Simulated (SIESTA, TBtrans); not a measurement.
# 19 atomic layers of Si(001) between CoSi2(001) leads (relaxed at zero bias, lead layers held): electron transport

Which level of theory is enough for the transmission of 19 atomic layers of Si(001) between CoSi2(001) leads (relaxed at zero bias, lead layers held)? The current runs along the third cell vector; the first and last atoms are layers of the leads.

Program: SIESTA 5.4.2 and TBtrans 5.4.2. Level of theory: PBE, numerical atomic orbitals (DZP), PseudoDojo norm-conserving files converted to PSML; other levels are named step by step, in the first sound run; inputs show where later runs differ. Results are calculated unless marked as measured.

### Step 1. The starting structure

The cell holds 57 atoms: 12 Co and 45 Si. Cell: a = 3.818 Å, b = 3.818 Å, c = 60.199 Å, α = 90.0°, β = 90.0°, γ = 90.0°. Regions: left electrode layer, 12 atoms (4 Co and 8 Si); scattering region, 33 atoms (4 Co and 29 Si); right electrode layer, 12 atoms (4 Co and 8 Si). The structure's axis is c.

### Step 2. Relaxing the channel

Contact distances set the coupling to the leads, so they are relaxed before any transport step; the lead layers are held so that they stay copies of the electrode cell.

Contents of RELAX.fdf:

```
SystemLabel RELAX
NumberOfAtoms 57
NumberOfSpecies 2
%block ChemicalSpeciesLabel
  1 27 Co
  2 14 Si
%endblock ChemicalSpeciesLabel
LatticeConstant 1.0 Ang
%block LatticeVectors
  3.818377 0.000000 0.000000
  0.000000 3.818377 0.000000
  0.000000 0.000000 60.198500
%endblock LatticeVectors
AtomicCoordinatesFormat Ang
%block AtomicCoordinatesAndAtomicSpecies
  0.000000 0.000000 0.675000 1
  1.909188 0.000000 2.025000 2
  0.000000 1.909188 2.025000 2
  1.909188 1.909188 3.375000 1
  1.909188 0.000000 4.725000 2
  0.000000 1.909188 4.725000 2
  0.000000 0.000000 6.075000 1
  1.909188 0.000000 7.425000 2
  0.000000 1.909188 7.425000 2
  1.909188 1.909188 8.775000 1
  1.909188 0.000000 10.125000 2
  0.000000 1.909188 10.125000 2
  0.000000 0.000000 11.475000 1
  1.909188 0.000000 12.825000 2
  0.000000 1.909188 12.825000 2
  1.909188 1.909188 14.175000 1
  1.909188 0.000000 15.525000 2
  0.000000 1.909188 15.525000 2
  0.000000 0.000000 16.975000 2
  1.909188 0.000000 18.358250 2
  1.909188 1.909188 19.741500 2
  0.000000 1.909188 21.124750 2
  0.000000 0.000000 22.508000 2
  1.909188 0.000000 23.891250 2
  1.909188 1.909188 25.274500 2
  0.000000 1.909188 26.657750 2
  0.000000 0.000000 28.041000 2
  1.909188 0.000000 29.424250 2
  1.909188 1.909188 30.807500 2
  0.000000 1.909188 32.190750 2
  0.000000 0.000000 33.574000 2
  1.909188 0.000000 34.957250 2
  1.909188 1.909188 36.340500 2
  0.000000 1.909188 37.723750 2
  0.000000 0.000000 39.107000 2
  1.909188 0.000000 40.490250 2
  1.909188 1.909188 41.873500 2
  1.909188 0.000000 43.323500 2
  0.000000 1.909188 43.323500 2
  0.000000 0.000000 44.673500 1
  1.909188 0.000000 46.023500 2
  0.000000 1.909188 46.023500 2
  1.909188 1.909188 47.373500 1
  1.909188 0.000000 48.723500 2
  0.000000 1.909188 48.723500 2
  0.000000 0.000000 50.073500 1
  1.909188 0.000000 51.423500 2
  0.000000 1.909188 51.423500 2
  1.909188 1.909188 52.773500 1
  1.909188 0.000000 54.123500 2
  0.000000 1.909188 54.123500 2
  0.000000 0.000000 55.473500 1
  1.909188 0.000000 56.823500 2
  0.000000 1.909188 56.823500 2
  1.909188 1.909188 58.173500 1
  1.909188 0.000000 59.523500 2
  0.000000 1.909188 59.523500 2
%endblock AtomicCoordinatesAndAtomicSpecies
XC.Functional GGA
XC.Authors PBE
PAO.BasisSize DZP
PAO.EnergyShift 0.01 Ry
PAO.SplitNorm 0.15
Mesh.Cutoff 200 Ry
ElectronicTemperature 1200 K
Spin non-polarized
MaxSCFIterations 100
SCF.MustConverge false
SCF.DM.Tolerance 0.001
SCF.H.Tolerance 0.01 eV
SCF.Mixer.Method Pulay
SCF.Mixer.Weight 0.1
SCF.Mixer.History 8
WriteMullikenPop 1
%block kgrid.MonkhorstPack
  3 0 0 0.0
  0 3 0 0.0
  0 0 1 0.0
%endblock kgrid.MonkhorstPack
MD.TypeOfRun Broyden
MD.Steps 14
MD.MaxForceTol 0.1 eV/Ang
MD.MaxDispl 0.15 Ang
Geometry.Must.Converge false
WriteForces true
WriteMDXmol true
%block Geometry.Constraints
  atom [1 -- 12]
  atom [46 -- 57]
%endblock Geometry.Constraints
```

Run with:

```console
OMP_NUM_THREADS=1 mpirun -n 4 siesta RELAX.fdf > relax.out
```

Log:

```text
[set-up: chosen lines alone; mixer, timer, moment and ruler lines and repeats of a warning are left out throughout]
                           *  WELCOME TO SIESTA  *
reinit: Reading from file RELAX.fdf
reinit: System Label: RELAX
Semicore shell(s) with  8 electrons included in the valence for Co
%block PAO.Basis                 # Define Basis set
# WARNING: This information might be incomplete!
Co                    5                    # Species label, number of l-shells
 n=3   0   1                         # n, l, Nzeta
   2.290
   1.000
 n=4   0   2                         # n, l, Nzeta
   6.393      4.640
   1.000      1.000
 n=3   1   1                         # n, l, Nzeta
   2.537
   1.000
 n=4   1   1                         # n, l, Nzeta
   6.393
   1.000
 n=3   2   2                         # n, l, Nzeta
   3.921      2.439
   1.000      1.000
Si                    2                    # Species label, number of l-shells
 n=3   0   2                         # n, l, Nzeta
   5.392      3.847
   1.000      1.000
 n=3   1   2 P   1                   # n, l, Nzeta, Polarization, NzetaPol
   6.844      4.952
   1.000      1.000
%endblock PAO.Basis
siesta: System type = bulk
initatomlists: Number of atoms, orbitals, and projectors:     57   813  1026
redata: Spin configuration                          = none
redata: Mesh Cutoff                                 =   200.0000 Ry
redata: Max. number of SCF Iter                     =      100
Total number of electrons:   384.000000
siesta: k-grid: Number of k-points = 5
  [ 1 -- 12 ]
  [ 46 -- 57 ]
                        Begin Broyden opt. move =      0
Attempting to read DM from file... Failed...
InitMesh: MESH = 36 x 36 x 540 = 699840
InitMesh: Mesh cutoff (required, used) =   200.000   222.392 Ry
[...]
iscf     Eharris(eV)        E_KS(eV)     FreeEng(eV)     dDmax    Ef(eV) dHmax(eV)
   scf:    1   -53200.961762   -54552.863700   -54554.323604  1.722673 -3.594651182.487591
   scf:    2  1045712.883874   305094.323403   305093.675009  2.709729 -8.143006**********
   scf:    3   -41191.010371   -54408.909061   -54409.603905  2.988554 -4.537726203.248992
   scf:    4   -54471.875524   -55001.761033   -55002.320223  0.502116 -4.546130103.821559
   scf:    5   -55097.169956   -55132.386939   -55133.016787  0.176098 -4.658277 13.403752
   scf:    6   -55077.149987   -55125.578528   -55126.213894  0.105344 -4.609178 40.315023
   scf:    7   -55087.104991   -55126.546709   -55127.180693  0.046238 -4.608193 38.661207
   scf:    8   -55145.021607   -55145.040239   -55145.671294  0.052537 -4.626191  5.097033
   scf:    9   -55144.666046   -55145.130163   -55145.759636  0.009833 -4.622521  4.422644
   scf:   10   -55145.646995   -55145.503290   -55146.131839  0.011535 -4.613864  3.039899
   scf:   11   -55146.120272   -55145.843193   -55146.470655  0.025149 -4.589578  1.339888
   scf:   12   -55146.160165   -55146.013808   -55146.644214  0.021071 -4.571910  0.427371
[... 161 or more further cycles, with the geometry moves between them ...]
   scf:    8   -55146.323798   -55143.498020   -55144.078367  0.010956 -4.533427 16.418455
   scf:    9   -55147.175249   -55145.625676   -55146.212870  0.011645 -4.528857  9.596860
   scf:   10   -55145.721251   -55146.578673   -55147.178041  0.021269 -4.517139  2.825009
   scf:   11   -55146.586465   -55146.676423   -55147.271625  0.009345 -4.515685  0.997005
   scf:   12   -55146.667849   -55146.685057   -55147.282075  0.003683 -4.514600  0.424094
   scf:   13   -55146.687560   -55146.688712   -55147.284926  0.001767 -4.514232  0.190573
   scf:   14   -55146.688160   -55146.688757   -55147.285264  0.000642 -4.514524  0.058002
   scf:   15   -55146.688774   -55146.688790   -55147.285297  0.000108 -4.514488  0.039529
   scf:   16   -55146.688784   -55146.688798   -55147.285314  0.000084 -4.514506  0.017452
   scf:   17   -55146.688730   -55146.688764   -55147.285320  0.000065 -4.514558  0.014855
   scf:   18   -55146.688554   -55146.688660   -55147.285328  0.000155 -4.514673  0.010554
   scf:   19   -55146.688579   -55146.688620   -55147.285330  0.000062 -4.514723  0.006395
SCF Convergence by DM+H criterion
max |DM_out - DM_in|         :     0.0000622155
max |H_out - H_in|      (eV) :     0.0063949333
SCF cycle converged after 19 iterations
[...]
siesta: E_KS(eV) =           -55146.6886
[...]
Max    0.097313    constrained
[...]
outcoor: Relaxed atomic coordinates (Ang):
[...]
siesta: Final energy (eV):
siesta:  Band Struct. =   -9459.310586
siesta:       Kinetic =   24109.039571
siesta:       Hartree =  300608.679441
siesta:         Edftu =       0.000000
siesta:       Eso     =       0.000000
siesta:    Ext. field =       0.000000
siesta:         Exch. =  -10422.712235
siesta:         Corr. =    -668.215221
siesta:     Bulk bias =       0.000000
siesta:   Exch.-corr. =  -11090.927455
siesta:  Ion-electron = -625880.167072
siesta:       Ion-ion =  257106.686896
siesta:       Ekinion =       0.000000
siesta: D3 dispersion =       0.000000
siesta:         Total =  -55146.688620
siesta:         Fermi =      -4.514723
[...]
WARNING: BASIS_ENTHALPY and BASIS_HARRIS_ENTHALPY files are deprecated. They will be removed in future releases.
[...]
Job completed
Job completed
```

Elapsed: 30 min, on 4 MPI ranks of Arm Neoverse V1, shared host; peak memory 1.4 GiB.

The steps of the relaxation:

```csv
step,energy less that of the first step (eV)
1,0.0000
2,-0.1343
4,-0.3201
5,-0.3189
6,-0.3762
8,-0.4077
9,-0.4134
10,-0.4114
12,-0.4520
13,-0.4737
```

The atoms that moved most (Å):

```
atom     dx     dy      dz  length
Si17  0.000  0.000  -0.193   0.193
Si38  0.000  0.000   0.193   0.193
Si20  0.000  0.000   0.139   0.139
Si36  0.000  0.000  -0.124   0.124
Si21  0.000  0.000   0.120   0.120
Si35  0.000  0.000  -0.103   0.103
Si22  0.000  0.000   0.091   0.091
Si19  0.000  0.000   0.084   0.084
```

This step gave:

```
free energy                            : -55147.2853 eV
Fermi energy                           : -4.515 eV
orbitals                               : 813
largest force component on a free atom : 0.09731 eV/Å
geometry steps                         : 14
```

The path lists 10 of the run's 14 geometries, picked evenly, with step numbers rebuilt afterwards that can be off by one. From the first geometry to the last the energy changes by -0.490 eV.

### Step 3. The electrode

This step: PBE, numerical atomic orbitals (DZP), PseudoDojo norm-conserving files converted to PSML; periodic bulk run (SIESTA 5.4.2).

System of this step: principal layer of the lead. The cell holds 12 atoms: 4 Co and 8 Si. Cell: a = 3.818 Å, b = 3.818 Å, c = 10.800 Å, α = 90.0°, β = 90.0°, γ = 90.0°. The structure's axis is c.

The half-infinite leads enter through self-energies, which come from the Hamiltonian of one bulk principal layer. This run also gives the lead's Fermi level, to which the junction is matched.

Contents of ELEC.fdf:

```
SystemLabel ELEC
NumberOfAtoms 12
NumberOfSpecies 2
%block ChemicalSpeciesLabel
  1 27 Co
  2 14 Si
%endblock ChemicalSpeciesLabel
LatticeConstant 1.0 Ang
%block LatticeVectors
  3.818377 0.000000 0.000000
  0.000000 3.818377 0.000000
  0.000000 0.000000 10.800000
%endblock LatticeVectors
AtomicCoordinatesFormat Ang
%block AtomicCoordinatesAndAtomicSpecies
  0.000000 0.000000 0.675000 1
  1.909188 0.000000 2.025000 2
  0.000000 1.909188 2.025000 2
  1.909188 1.909188 3.375000 1
  1.909188 0.000000 4.725000 2
  0.000000 1.909188 4.725000 2
  0.000000 0.000000 6.075000 1
  1.909188 0.000000 7.425000 2
  0.000000 1.909188 7.425000 2
  1.909188 1.909188 8.775000 1
  1.909188 0.000000 10.125000 2
  0.000000 1.909188 10.125000 2
%endblock AtomicCoordinatesAndAtomicSpecies
XC.Functional GGA
XC.Authors PBE
PAO.BasisSize DZP
PAO.EnergyShift 0.01 Ry
PAO.SplitNorm 0.15
Mesh.Cutoff 300 Ry
ElectronicTemperature 300 K
Spin non-polarized
MaxSCFIterations 200
SCF.MustConverge true
SCF.DM.Tolerance 0.0001
SCF.H.Tolerance 0.001 eV
SCF.Mixer.Method Pulay
SCF.Mixer.Weight 0.05
SCF.Mixer.History 10
WriteMullikenPop 1
%block kgrid.MonkhorstPack
  6 0 0 0.0
  0 6 0 0.0
  0 0 10 0.0
%endblock kgrid.MonkhorstPack
Diag.ParallelOverK true
TS.HS.Save true
TS.DE.Save true
```

Run with:

```console
OMP_NUM_THREADS=1 mpirun -n 4 siesta ELEC.fdf > periodic.lead.out
```

Log:

```text
[set-up: chosen lines alone; mixer, timer, moment and ruler lines and repeats of a warning are left out throughout]
                           *  WELCOME TO SIESTA  *
reinit: Reading from file ELEC.fdf
reinit: System Label: ELEC
Semicore shell(s) with  8 electrons included in the valence for Co
%block PAO.Basis                 # Define Basis set
# WARNING: This information might be incomplete!
Co                    5                    # Species label, number of l-shells
 n=3   0   1                         # n, l, Nzeta
   2.290
   1.000
 n=4   0   2                         # n, l, Nzeta
   6.393      4.640
   1.000      1.000
 n=3   1   1                         # n, l, Nzeta
   2.537
   1.000
 n=4   1   1                         # n, l, Nzeta
   6.393
   1.000
 n=3   2   2                         # n, l, Nzeta
   3.921      2.439
   1.000      1.000
Si                    2                    # Species label, number of l-shells
 n=3   0   2                         # n, l, Nzeta
   5.392      3.847
   1.000      1.000
 n=3   1   2 P   1                   # n, l, Nzeta, Polarization, NzetaPol
   6.844      4.952
   1.000      1.000
%endblock PAO.Basis
siesta: System type = bulk
initatomlists: Number of atoms, orbitals, and projectors:     12   180   216
redata: Spin configuration                          = none
redata: Mesh Cutoff                                 =   300.0000 Ry
redata: Max. number of SCF Iter                     =      200
Total number of electrons:   100.000000
siesta: k-grid: Number of k-points = 204
Attempting to read DM from file... Failed...
InitMesh: MESH = 40 x 40 x 120 = 192000
InitMesh: Mesh cutoff (required, used) =   300.000   303.294 Ry
[...]
iscf     Eharris(eV)        E_KS(eV)     FreeEng(eV)     dDmax    Ef(eV) dHmax(eV)
   scf:    1   -17337.696139   -17514.183386   -17514.199638  1.616699 -3.500146 27.262870
   scf:    2   -17588.814300   -17556.386877   -17556.396605  0.120697 -4.031516 16.271260
   scf:    3   -17582.157859   -17578.273047   -17578.280207  0.138075 -4.720386  1.188243
   scf:    4   -17575.956639   -17577.640749   -17577.646735  0.072906 -4.859478  2.788748
   scf:    5   -17578.757928   -17578.605517   -17578.612808  0.067756 -4.715268  0.025849
   scf:    6   -17578.592844   -17578.600794   -17578.608200  0.001456 -4.706260  0.224586
   scf:    7   -17578.601969   -17578.605175   -17578.612412  0.003162 -4.719783  0.080013
   scf:    8   -17578.605386   -17578.605283   -17578.612524  0.000053 -4.719428  0.072198
   scf:    9   -17578.605794   -17578.605732   -17578.613014  0.000480 -4.716276  0.003741
mix: Pulay -- inversion failed, > SVD [rank/size] 4 / 8
   scf:   10   -17578.605729   -17578.605731   -17578.613016  0.000027 -4.716100  0.000214
SCF Convergence by DM+H criterion
max |DM_out - DM_in|         :     0.0000269437
max |H_out - H_in|      (eV) :     0.0002135394
SCF cycle converged after 10 iterations
[...]
siesta: E_KS(eV) =           -17578.6057
[...]
Max    0.000006    constrained
[...]
siesta: Final energy (eV):
siesta:  Band Struct. =   -2894.602665
siesta:       Kinetic =    7741.934345
siesta:       Hartree =    6488.259150
siesta:         Edftu =       0.000000
siesta:       Eso     =       0.000000
siesta:    Ext. field =       0.000000
siesta:         Exch. =   -3214.544575
siesta:         Corr. =    -186.559259
siesta:     Bulk bias =       0.000000
siesta:   Exch.-corr. =   -3401.103835
siesta:  Ion-electron =  -20954.285678
siesta:       Ion-ion =   -7453.409713
siesta:       Ekinion =       0.000000
siesta: D3 dispersion =       0.000000
siesta:         Total =  -17578.605731
siesta:         Fermi =      -4.716100
[...]
WARNING: BASIS_ENTHALPY and BASIS_HARRIS_ENTHALPY files are deprecated. They will be removed in future releases.
[...]
Mulliken Atomic Populations:
Atom #   charge [q] valence [e]  Species
     1     0.385377   16.614623  Co
     2    -0.192689    4.192689  Si
     3    -0.192689    4.192689  Si
     4     0.385377   16.614623  Co
     5    -0.192689    4.192689  Si
     6    -0.192689    4.192689  Si
     7     0.385377   16.614623  Co
     8    -0.192689    4.192689  Si
     9    -0.192689    4.192689  Si
    10     0.385377   16.614623  Co
    11    -0.192689    4.192689  Si
    12    -0.192688    4.192688  Si
--------------------
 Total    -0.000000
[...]
Job completed
Job completed
```

Wall time 29 s (4 MPI ranks); peak memory 0.89 GiB.

Numbers from this step:

```yaml
free_energy: -17578.6130 eV
fermi_energy: -4.716 eV
orbitals: 180
largest_coupling_past_the_next_principal_layer: 0 eV
```

SIESTA lists orbital radii in bohr. The longest on the lead's atoms, 6.84 bohr, is 3.62 Å, so two such orbitals overlap up to 7.24 Å; the nearest atoms of layers two apart are 12.30 Å apart. The projectors of the pseudopotentials let the Hamiltonian reach a little farther than the overlap.

The open system couples each principal layer to its neighbours alone. The stored Hamiltonian has no element past the next layer.

[end of part 1 of 3]

[Logs are printed without paths, hosts, clocks, repeated set-up lines and the standing remarks that a program may print on its own settings, such as how far it seeks lower states.]

[Hosts, paths, dates, database ids (printed as entryN), source tags and the programs' standing remarks are cut or masked in the printed files.]

[The hand estimate by Mott's formula is printed only where it lies within 25 % of the full integral.]
